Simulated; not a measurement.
# 5-layer F-CC-F chair (AA) in a perpendicular field, part 3 of 3

What dipole does a perpendicular field induce in the 5-layer F-CC-F chair (AA), and does the gap follow? A positive field points along +c.

Plane-wave DFT, PBE-D3(BJ), built-in PAW.

So far, gap along the path (eV): step 3 (single point, field 0) 3.01; step 4 (field 0.05 V/Å) 2.63; step 5 (field -0.05 V/Å) 2.63; step 6 (field 0.1 V/Å) 2.17; step 7 (field 0.2 V/Å) 1.20.

In doubt: Bader basins on short bonds can need a finer grid (step 8), which would bear on Bader charges.

## (8) Atoms held, field 0.3 V/Å

Contents of input.yaml:

```yaml
crystal:
  lattice:
    - [2.5975701645, 0.0, 0.0]
    - [-1.2987850822, 2.2495617505, 0.0]
    - [0.0, 0.0, 44.9589871045]
  atoms:
    - { symbol: F, position: [0.6666666667, 0.3333333333, 0.2001824458] }
    - { symbol: C, position: [0.6666666667, 0.3333333333, 0.2306867413] }
    - { symbol: C, position: [0.3333333333, 0.6666666667, 0.2416337807] }
    - { symbol: F, position: [0.3333333333, 0.6666666667, 0.2721310588] }
    - { symbol: F, position: [0.6666666667, 0.3333333333, 0.3321620703] }
    - { symbol: C, position: [0.6666666667, 0.3333333333, 0.3626588346] }
    - { symbol: C, position: [0.3333333333, 0.6666666667, 0.3736033842] }
    - { symbol: F, position: [0.3333333333, 0.6666666667, 0.4040999638] }
    - { symbol: F, position: [0.6666666667, 0.3333333333, 0.4640312076] }
    - { symbol: C, position: [0.6666666667, 0.3333333333, 0.4945277635] }
    - { symbol: C, position: [0.3333333333, 0.6666666667, 0.5054722365] }
    - { symbol: F, position: [0.3333333333, 0.6666666667, 0.5359687924] }
    - { symbol: F, position: [0.6666666667, 0.3333333333, 0.5959000362] }
    - { symbol: C, position: [0.6666666667, 0.3333333333, 0.6263966158] }
    - { symbol: C, position: [0.3333333333, 0.6666666667, 0.6373411654] }
    - { symbol: F, position: [0.3333333333, 0.6666666667, 0.6678379297] }
    - { symbol: F, position: [0.6666666667, 0.3333333333, 0.7278689412] }
    - { symbol: C, position: [0.6666666667, 0.3333333333, 0.7583662193] }
    - { symbol: C, position: [0.3333333333, 0.6666666667, 0.7693132587] }
    - { symbol: F, position: [0.3333333333, 0.6666666667, 0.7998175542] }
kpoints:
  mp_grid: { grid: [24, 24, 1] }
  band_path:
    path: [[0, 0, 0], [0.5, 0, 0], [0.33333333, 0.33333333, 0], [0, 0, 0]]
    npoints: 16
hamiltonian:
  xc: pbe
  dispersion: d3bj
scf:
  occupations: { method: fermi_dirac, width: 0.02585 }
  convergence: { dr2_threshold: 1.0e-10 }
efield:
  axis: 3
  dipole_correction: true
  ramp_position: 0.97
  ramp_width: 0.06
  amplitude: 0.3
output:
  dos: { projected: true, e_range: [-6, 5] }
  bader: true
  write_potential: true
  write_density: true
  volumetric_format: npy
  elf: true
```

Command:

```bash
dft run input.yaml --threads 8 --pin off --max-ram 12288MiB --backend cpu --events-out ev --progress --plain --runs-dir out
```

Numbers of over 12 decimals in the logs are rounded to 6 here.

The program printed:

```text
[...]
Crystal: 20 atoms, lattice volume = 262.713 Å³
Basis set: ecut = 420 eV, 5281 PW (Γ)
Bands: 75, of which v1, the nominal top of the filled ones, is band 55 counted from 1 (54 counted from 0)
Symmetry: 6 space group operations
k-points: 61 of 576 (time reversal used)
[...]
1      C      0.5978     0.0042
     2      C      0.6063     0.0038
     3      F     -0.5961     0.0040
     4      F     -0.6082     0.0041
     5      C      0.5982     0.0042
     6      C      0.6063     0.0038
     7      F     -0.5963     0.0040
[...]
16      F     -0.6080     0.0040
    17      C      0.5981     0.0042
    18      C      0.6061     0.0038
    19      F     -0.5956     0.0040
  estimated error of the sums over rays = 5.9e-4 e
[key lines of the parts left out:]
SCF converged after 14 iterations
Free energy (F): -10583.276318 eV
Fermi energy:    2.012028 eV
Dipole field:    D = 0.115335 V/Å  (p = 0.167449 e·Å, saw-weighted, corrected)
```

Wall time 59 s (8 threads of Arm Neoverse V2, shared host); peak memory 1.9 GiB; 7.8 min of CPU time.

The dipole is 0.167 e·Å, and the gap 0.229 eV.

## (9) Response, atoms held

This step: plane-wave DFT, PBE-D3(BJ), built-in PAW; response to a field along the normal, atoms held.

The dipoles give the slope, and the difference of two potentials shows where the field is screened.

Numbers from this step:

* equivalent conductor thickness p/(ε₀AE): 17.20 Å
* distance between the outer atoms: 26.96 Å

Table of dipole of the cell by applied field:

```
applied field (V/Å)  dipole of the cell (e·Å)
             -0.050                   -0.0278
              0.000                    4.9e-7
              0.050                    0.0278
              0.100                    0.0556
              0.200                     0.111
              0.300                     0.167
```

The local field over applied field oscillates, so the rows of the table below give means over windows of 5.9 Å about each position, cut where the curve ends. Its maxima inside the range that stand out by 2 % of the span (Å: value): 13.6: 0.671, 19.5: 0.670, 25.4: 0.670, 31.3: 0.671. Its minima: 10.7: 0.220, 16.6: 0.220, 22.5: 0.219, 28.4: 0.220, 34.3: 0.220.

Local field over the applied field, running mean. From the potentials at -0.05 and 0.05 V/Å; running mean over 2.5 Å. The local field over applied field by z; means over each step:

```csv
z (Å),local field over applied field
7.02,0.792
12.92,0.422
18.82,0.421
24.72,0.421
30.62,0.422
36.52,0.606
```

The induced electron density oscillates, so the rows of the table below give means over windows of 2 Å about each position, cut where the curve ends. Its first 14 maxima inside the range that stand out by 2 % of the span (Å: e/Å³ per V/Å): 8.6: 0.00453, 9.3: 0.00141, 10.4: 0.00433, 11.5: 0.00119, 12.2: -3.0e-5, 14.5: 0.00456, 15.2: 0.00144, 16.3: 0.00447, 17.4: 0.00117, 18.1: -1.0e-4, 20.4: 0.00456, 21.1: 0.00137, 22.2: 0.00447, 23.3: 0.00112. Its first 14 minima: 9.0: 5.0e-5, 9.7: -0.00119, 10.8: -0.00416, 11.9: -0.00135, 12.6: -0.00449, 14.9: 2.1e-4, 15.6: -0.00115, 16.7: -0.00377, 18.0: -0.00122, 18.7: -0.00452, 20.9: 2.7e-4, 21.6: -0.00112, 22.8: -0.00447, 23.9: -0.00137.

Electrons, planar mean, per unit field. The induced electron density by z; means over each step:

| z (Å) | induced electron density (e/Å³ per V/Å) |
| --- | --- |
| 6 | 1.7e-5 |
| 8 | 0.00192 |
| 10 | 2.3e-4 |
| 12 | -0.00148 |
| 14 | 0.00119 |
| 16 | 1.8e-4 |
| 18 | -0.00143 |
| 20 | 0.00135 |
| 22 | 3.2e-5 |
| 24 | -0.00150 |
| 26 | 0.00149 |
| 28 | -7.5e-5 |
| 30 | -0.00149 |
| 32 | 0.00156 |
| 34 | -6.5e-5 |
| 36 | -0.00156 |
| 38 | -3.5e-4 |
| 40 | -7.1e-7 |

The smaller of the gaps on the path and on the k-mesh, counted as 0 under 0.03 eV; in a wide-gap layer a fall can come from a state in the tilted vacuum. Table of gap by applied field:

```csv
applied field (V/Å),gap (eV)
-0.050,2.63
0.000,3.01
0.050,2.63
0.100,2.17
0.200,1.20
0.300,0.229
```

By hand: between -0.05 and 0.05 V/Å the dipole changes by 0.05556 e·Å, a slope of 0.5556 e·Å²/V. A perfect conductor of thickness t has p = ε₀AEt, so t = 180.95 × 0.5556 / 5.843 = 17.20 Å (e/ε₀ = 180.95 V·Å, A in Å²).

The induced dipole is that of a conductor 17.20 Å thick.

## (10) Varying the input

This step: plane-wave DFT, PBE-D3(BJ), built-in PAW.

A run with a changed input: it repeats the earlier run at 0.05 V/Å with efield.dipole_correction from true to false and efield.ramp_width from 0.06 to 0.04.

Changes to input.yaml since step 8:

```diff
@@ -39,9 +39,7 @@
   axis: 3
-  dipole_correction: true
+  dipole_correction: false
   ramp_position: 0.97
-  ramp_width: 0.06
-  amplitude: 0.3
+  ramp_width: 0.04
+  amplitude: 0.05
 output:
-  dos: { projected: true, e_range: [-6, 5] }
-  bader: true
   write_potential: true
@@ -49,2 +47 @@
   volumetric_format: npy
-  elf: true
```

The program printed:

```text
[...]
Crystal: 20 atoms, lattice volume = 262.713 Å³
Basis set: ecut = 420 eV, 5281 PW (Γ)
Bands: 75, of which v1, the nominal top of the filled ones, is band 55 counted from 1 (54 counted from 0)
Symmetry: 6 space group operations
k-points: 61 of 576 (time reversal used)
[...]
SCF iter   1: F=—  HF=-10583.262805 eV  |F-HF|=—  |Δ(HF+E_count)|=         —  Δρ=7.49e-3  dr2=6.58e-2  ethr=1.77e-3  p=-0.000 e·Å  V_vac-E_F(+/−)=6.97/4.89 eV  ⟨swp⟩=7.7  Hψ=20930  notcnv=0  defer=392
[...]
SCF iter  11: F=-10583.252436 eV  HF=-10583.252436 eV  |F-HF|=2.75e-10  |Δ(HF+E_count)|=  1.29e-10  Δρ=1.27e-7  dr2=3.34e-11  ethr=1.00e-12  p=0.045 e·Å  V_vac-E_F(+/−)=7.06/5.10 eV  ⟨swp⟩=17.0  Hψ=21836  notcnv=0
SCF 1 converged in 11 iterations: F = -10583.252436 eV  dr2 = 3.34e-11
[...]
SCF converged after 11 iterations
Free energy (F): -10583.252436 eV
[...]
Internal energy: -10583.252436 eV  (E = F + TS)
E sigma→0 (E₀):  -10583.252436 eV
Fermi energy:    2.012865 eV
Dipole field:    D = 0.031000 V/Å  (p = 0.045007 e·Å, saw-weighted)
Work function:   not extracted (applied field tilts the vacuum); planar V_es + V_field profile in the machine report
[...]
--- Band table (eV; the first three rows and the last of 61) ---
  k-point 0: bands = [... 51 lower, 0.6211, 0.6211, 0.8253, 0.8253, 3.1732, 3.4524, 3.6724, 3.8842, ... 16 higher]
  k-point 1: bands = [... 51 lower, 0.4940, 0.5768, 0.6983, 0.7811, 3.2768, 3.5566, 3.7770, 3.9889, ... 16 higher]
  k-point 2: bands = [... 51 lower, 0.2533, 0.3628, 0.4551, 0.6595, 3.5428, 3.8226, 4.0432, 4.2551, ... 16 higher]
  k-point 60: bands = [... 51 lower, -2.7869, -2.5851, -2.3829, -2.1722, 8.9556, 8.9781, 9.1612, 9.1841, ... 16 higher]
```

Run time: 33 s. Hardware: 8 threads; peak memory 1.9 GiB; 4.3 min of CPU time.

```
                               quantity  this run  earlier run  difference
          dipole along the normal (e·Å)   0.04501      0.02778       0.017
                gap along the path (eV)     2.348        2.632       -0.28
smallest direct gap along the path (eV)     2.348        2.632       -0.28
                 gap on the k-mesh (eV)     2.348        2.632       -0.28
```

With the dipole correction off, the periodic images add a field of their own to the typed one.

What moves beyond 0.01 in its unit (for the dipole 0.5 % and 5e-5 e·Å): dipole along the normal (+0.0172 e·Å), gap on the k-mesh (-0.284 eV), gap along the path (-0.284 eV) and smallest direct gap along the path (-0.284 eV).

These numbers are not those of the isolated slab.

## (11) A changed input

Another changed input: it repeats the earlier run at 0.05 V/Å with efield.dipole_correction from true to false.

Changes to input.yaml since step 10:

```diff
@@ -41,3 +41,3 @@
   ramp_position: 0.97
-  ramp_width: 0.04
+  ramp_width: 0.06
   amplitude: 0.05
```

The program printed:

```text
[...]
Crystal: 20 atoms, lattice volume = 262.713 Å³
Basis set: ecut = 420 eV, 5281 PW (Γ)
Bands: 75, of which v1, the nominal top of the filled ones, is band 55 counted from 1 (54 counted from 0)
Symmetry: 6 space group operations
k-points: 61 of 576 (time reversal used)
[...]
SCF iter   1: F=—  HF=-10583.262935 eV  |F-HF|=—  |Δ(HF+E_count)|=         —  Δρ=7.48e-3  dr2=6.58e-2  ethr=1.77e-3  p=0.000 e·Å  V_vac-E_F(+/−)=6.97/4.89 eV  ⟨swp⟩=7.8  Hψ=20950  notcnv=0  defer=403
[...]
SCF iter  11: F=-10583.252436 eV  HF=-10583.252436 eV  |F-HF|=1.87e-10  |Δ(HF+E_count)|=  5.64e-11  Δρ=1.27e-7  dr2=3.37e-11  ethr=1.00e-12  p=0.045 e·Å  V_vac-E_F(+/−)=7.06/5.10 eV  ⟨swp⟩=17.0  Hψ=21933  notcnv=0
SCF 1 converged in 11 iterations: F = -10583.252436 eV  dr2 = 3.37e-11
[...]
SCF converged after 11 iterations
Free energy (F): -10583.252436 eV
[...]
Internal energy: -10583.252436 eV  (E = F + TS)
E sigma→0 (E₀):  -10583.252436 eV
Fermi energy:    1.990385 eV
Dipole field:    D = 0.030995 V/Å  (p = 0.045000 e·Å, saw-weighted)
Work function:   not extracted (applied field tilts the vacuum); planar V_es + V_field profile in the machine report
[...]
--- Band table (eV; the first three rows and the last of 61) ---
  k-point 0: bands = [... 51 lower, 0.5986, 0.5986, 0.8029, 0.8029, 3.1507, 3.4299, 3.6500, 3.8617, ... 16 higher]
  k-point 1: bands = [... 51 lower, 0.4715, 0.5543, 0.6758, 0.7586, 3.2543, 3.5341, 3.7545, 3.9665, ... 16 higher]
  k-point 2: bands = [... 51 lower, 0.2308, 0.3403, 0.4327, 0.6370, 3.5203, 3.8001, 4.0207, 4.2326, ... 16 higher]
  k-point 60: bands = [... 51 lower, -2.8094, -2.6076, -2.4054, -2.1946, 8.9332, 8.9556, 9.1387, 9.1617, ... 16 higher]
```

Elapsed: 33 s, on 8 threads; peak memory 1.9 GiB; 4.3 min of CPU time.

```
                               quantity  this run  earlier run  difference
          dipole along the normal (e·Å)   0.04500      0.02778       0.017
                gap along the path (eV)     2.348        2.632       -0.28
smallest direct gap along the path (eV)     2.348        2.632       -0.28
                 gap on the k-mesh (eV)     2.348        2.632       -0.28
```

With the dipole correction off, the periodic images add a field of their own to the typed one.

What moves beyond 0.01 in its unit (for the dipole 0.5 % and 5e-5 e·Å): dipole along the normal (+0.0172 e·Å), gap on the k-mesh (-0.284 eV), gap along the path (-0.284 eV) and smallest direct gap along the path (-0.284 eV).

These numbers are not those of the isolated slab.

## (12) What came out

- gap without field: 3.01 eV
- ionisation energy, upper face: 7.69 eV
- electron affinity, upper face: 4.68 eV
- equivalent conductor thickness, atoms held: 17.2 Å

**Reading.** The induced dipole equals that of a perfect conductor 17.20 Å thick, while the outer atoms lie 26.96 Å apart; an out-of-plane ε follows only once a thickness t is chosen, by 1 − 1/ε = 17.20 Å / t. The gap goes from 3.01 eV to 0.23 eV at 0.3 V/Å. In a field the lowest empty level of a wide-gap layer can be a state in the vacuum, whose place depends on the cell. With the field reversed the gap is 2.63 eV at -0.05 V/Å. Semilocal functionals give gaps that are too small, and excitons are not included.

[Logs are printed without paths, hosts, clocks, repeated set-up lines and the standing remarks that a program may print on its own settings, such as how far it seeks lower states.]

[Hosts, paths, dates, database ids (printed as entryN), source tags and the programs' standing remarks are cut or masked in the printed files.]

[Maps of the electrostatic potential energy from the program leave out the sawtooth potential of an applied field or a dipole correction, so their vacuum need not be flat; planar profiles and work functions include it.]
